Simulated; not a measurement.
# Honeycomb InP monolayer in a perpendicular field, part 3 of 3

Wanted: the out-of-plane response of the honeycomb InP monolayer. A positive field points along +c.

Plane-wave DFT, PBE-D3(BJ), built-in PAW.

So far. Step 3 (Single point, field 0): The gap is 1.14 eV, with the valence edge 4.64 eV and the conduction edge 3.50 eV under the upper vacuum level. Step 4 (Atoms held, field 0.1 V/Å): The dipole is 0.114 e·Å, 0.0272 e·Å from its value without field, and the gap 1.137 eV.

### 5. Atoms held, field -0.1 V/Å

input.yaml reads:

```yaml
crystal:
  lattice:
    - [4.2030332324, 0.0, 0.0]
    - [-2.1015166162, 3.6399335522, 0.0]
    - [0.0, 0.0, 18.5031901273]
  atoms:
    - { symbol: P, position: [0.6666666667, 0.3333333333, 0.4864026116] }
    - { symbol: In, position: [0.3333333333, 0.6666666667, 0.5135973884] }
kpoints:
  mp_grid: { grid: [12, 12, 1] }
  band_path:
    path: [[0, 0, 0], [0.5, 0, 0], [0.33333333, 0.33333333, 0], [0, 0, 0]]
    npoints: 16
hamiltonian:
  xc: pbe
  dispersion: d3bj
scf:
  occupations: { method: fermi_dirac, width: 0.02585 }
  convergence: { dr2_threshold: 1.0e-10 }
efield:
  axis: 3
  dipole_correction: true
  ramp_position: 0.97
  ramp_width: 0.06
  amplitude: -0.1
output:
  write_potential: true
  write_density: true
  volumetric_format: npy
```

Command:

```bash
$ dft run input.yaml --threads 2 --pin off --max-ram 3072MiB --backend cpu --events-out ev --progress --plain --runs-dir out
```

Numbers of over 12 decimals in the logs are rounded to 6 here.

The log of the run:

```text
[...]
Crystal: 2 atoms, lattice volume = 283.076 Å³
Basis set: ecut = 420 eV, 5443 PW (Γ)
Bands: 13, of which v1, the nominal top of the filled ones, is band 9 counted from 1 (8 counted from 0)
Symmetry: 6 space group operations
[...]
k-points: 19 of 144 (time reversal used)
[...]
--- Band table (eV; the first three rows and the last of 19) ---
  k-point 0: bands = [... 5 lower, -13.1572, -5.0476, -3.2462, -3.2462, -1.9269, 0.3500, 1.5630, 1.9199]
  k-point 1: bands = [... 5 lower, -13.0979, -5.0609, -3.8463, -3.3652, -1.3769, 0.4313, 1.6192, 1.8086]
  k-point 2: bands = [... 5 lower, -12.9238, -5.4439, -4.3673, -3.6558, -0.7705, 0.5652, 1.6441, 1.9694]
  k-point 18: bands = [... 5 lower, -11.6150, -8.2141, -5.9332, -3.0685, -0.9366, 2.3187, 2.4306, 3.6461]
[key lines of the parts left out:]
SCF converged after 10 iterations
Free energy (F): -6353.388787 eV
Fermi energy:    -2.486919 eV
Dipole field:    D = 0.037963 V/Å  (p = 0.059388 e·Å, saw-weighted, corrected)
```

It took 9.2 s on 2 threads of Arm Neoverse V2, shared host; peak memory 0.42 GiB; 18 s of CPU time.

The dipole is 0.0594 e·Å, -0.0273 e·Å from its value without field, and the gap 1.142 eV.

### 6. Response, atoms held

This step: plane-wave DFT, PBE-D3(BJ), built-in PAW; response to a field along the normal, atoms held.

The dipoles give the slope, and the difference of two potentials shows where the field is screened.

Numbers from this step:

| Quantity | Value |
| --- | --- |
| equivalent conductor thickness p/(ε₀AE) | 3.225 Å |
| distance between the outer atoms | 0.5032 Å |

Dipole of the cell against applied field:

```
applied field (V/Å)  dipole of the cell (e·Å)
            -0.1000                    0.0594
             0.0000                    0.0867
             0.1000                     0.114
```

Local field over the applied field, running mean. From the potentials at -0.1 and 0.1 V/Å; running mean over 2.5 Å. Table of local field over applied field by z:

z (Å), local field over applied field and a bar from the least value:
```
     4.14      0.999 ##############################
     4.44      0.998 ##############################
     4.88      0.995 ##############################
     5.18      0.991 ##############################
     5.62      0.977 #############################
     5.92      0.959 #############################
     6.22      0.929 ############################
     6.66      0.851 #########################
     6.96      0.772 ######################
     7.25      0.673 ###################
     7.70      0.513 ##############
     7.99      0.410 ##########
     8.44      0.264 #####
     8.73      0.180 ###
     9.03      0.119 #
     9.47      0.105 
     9.77      0.147 #
    10.07      0.219 ####
    10.51      0.352 ########
    10.81      0.453 ############
    11.25      0.617 #################
    11.55      0.722 #####################
    11.84      0.810 ########################
    12.29      0.903 ###########################
    12.58      0.941 ############################
    12.88      0.965 #############################
    13.32      0.985 ##############################
    13.62      0.991 ##############################
    14.06      0.996 ##############################
    14.36      0.998 ##############################
```

Electrons, planar mean, per unit field. Table of induced electron density by z:

```
z (Å)  induced electron density (e/Å³ per V/Å)
 4.14                                   3.7e-6
 4.44                                   7.5e-6
 4.88                                   2.1e-5
 5.18                                   4.1e-5
 5.62                                   1.1e-4
 5.92                                   2.0e-4
 6.22                                   3.6e-4
 6.66                                   8.1e-4
 6.96                                  0.00134
 7.25                                  0.00209
 7.70                                  0.00338
 7.99                                  0.00370
 8.44                                  0.00205
 8.73                                   2.8e-4
 9.03                                  -2.7e-4
 9.47                                   6.7e-4
 9.77                                   4.1e-5
10.07                                 -0.00157
10.51                                 -0.00356
10.81                                 -0.00350
11.25                                 -0.00241
11.55                                 -0.00164
11.84                                 -0.00105
12.29                                  -5.1e-4
12.58                                  -3.0e-4
12.88                                  -1.8e-4
13.32                                  -7.4e-5
13.62                                  -4.1e-5
14.06                                  -1.6e-5
14.36                                  -8.5e-6
```

The smaller of the gaps on the path and on the k-mesh, counted as 0 under 0.03 eV. Gap against applied field:

```
applied field (V/Å)  gap (eV)
            -0.1000      1.14
             0.0000      1.14
             0.1000      1.14
```

By hand: between -0.1 and 0.1 V/Å the dipole changes by 0.05453 e·Å, a slope of 0.2726 e·Å²/V. A perfect conductor of thickness t has p = ε₀AEt, so t = 180.95 × 0.2726 / 15.299 = 3.22 Å (e/ε₀ = 180.95 V·Å, A in Å²).

The induced dipole is that of a conductor 3.22 Å thick.

### 7. Outcome

```
gap without field                          : 1.14 eV
ionisation energy, upper face              : 4.64 eV
electron affinity, upper face              : 3.50 eV
step between the vacuum levels             : -1.03 eV
equivalent conductor thickness, atoms held : 3.22 Å
```

In words: The induced dipole equals that of a perfect conductor 3.22 Å thick, while the outer atoms lie 0.50 Å apart; an out-of-plane ε follows only once a thickness t is chosen, by 1 − 1/ε = 3.22 Å / t. The two faces differ: the vacuum level above lies 1.03 eV lower than the one below. The gap stays within 0.01 eV of 1.14 eV over the fields run, up to 0.1 V/Å in size. Semilocal functionals give gaps that are too small, and excitons are not included. Spin-orbit coupling is left out, which matters for the bands of elements this heavy.

[Logs are printed without paths, hosts, clocks, repeated set-up lines and the standing remarks that a program may print on its own settings, such as how far it seeks lower states.]

[Hosts, paths, dates, database ids (printed as entryN), source tags and the programs' standing remarks are cut or masked in the printed files.]

[Maps of the electrostatic potential energy from the program leave out the sawtooth potential of an applied field or a dipole correction, so their vacuum need not be flat; planar profiles and work functions include it.]
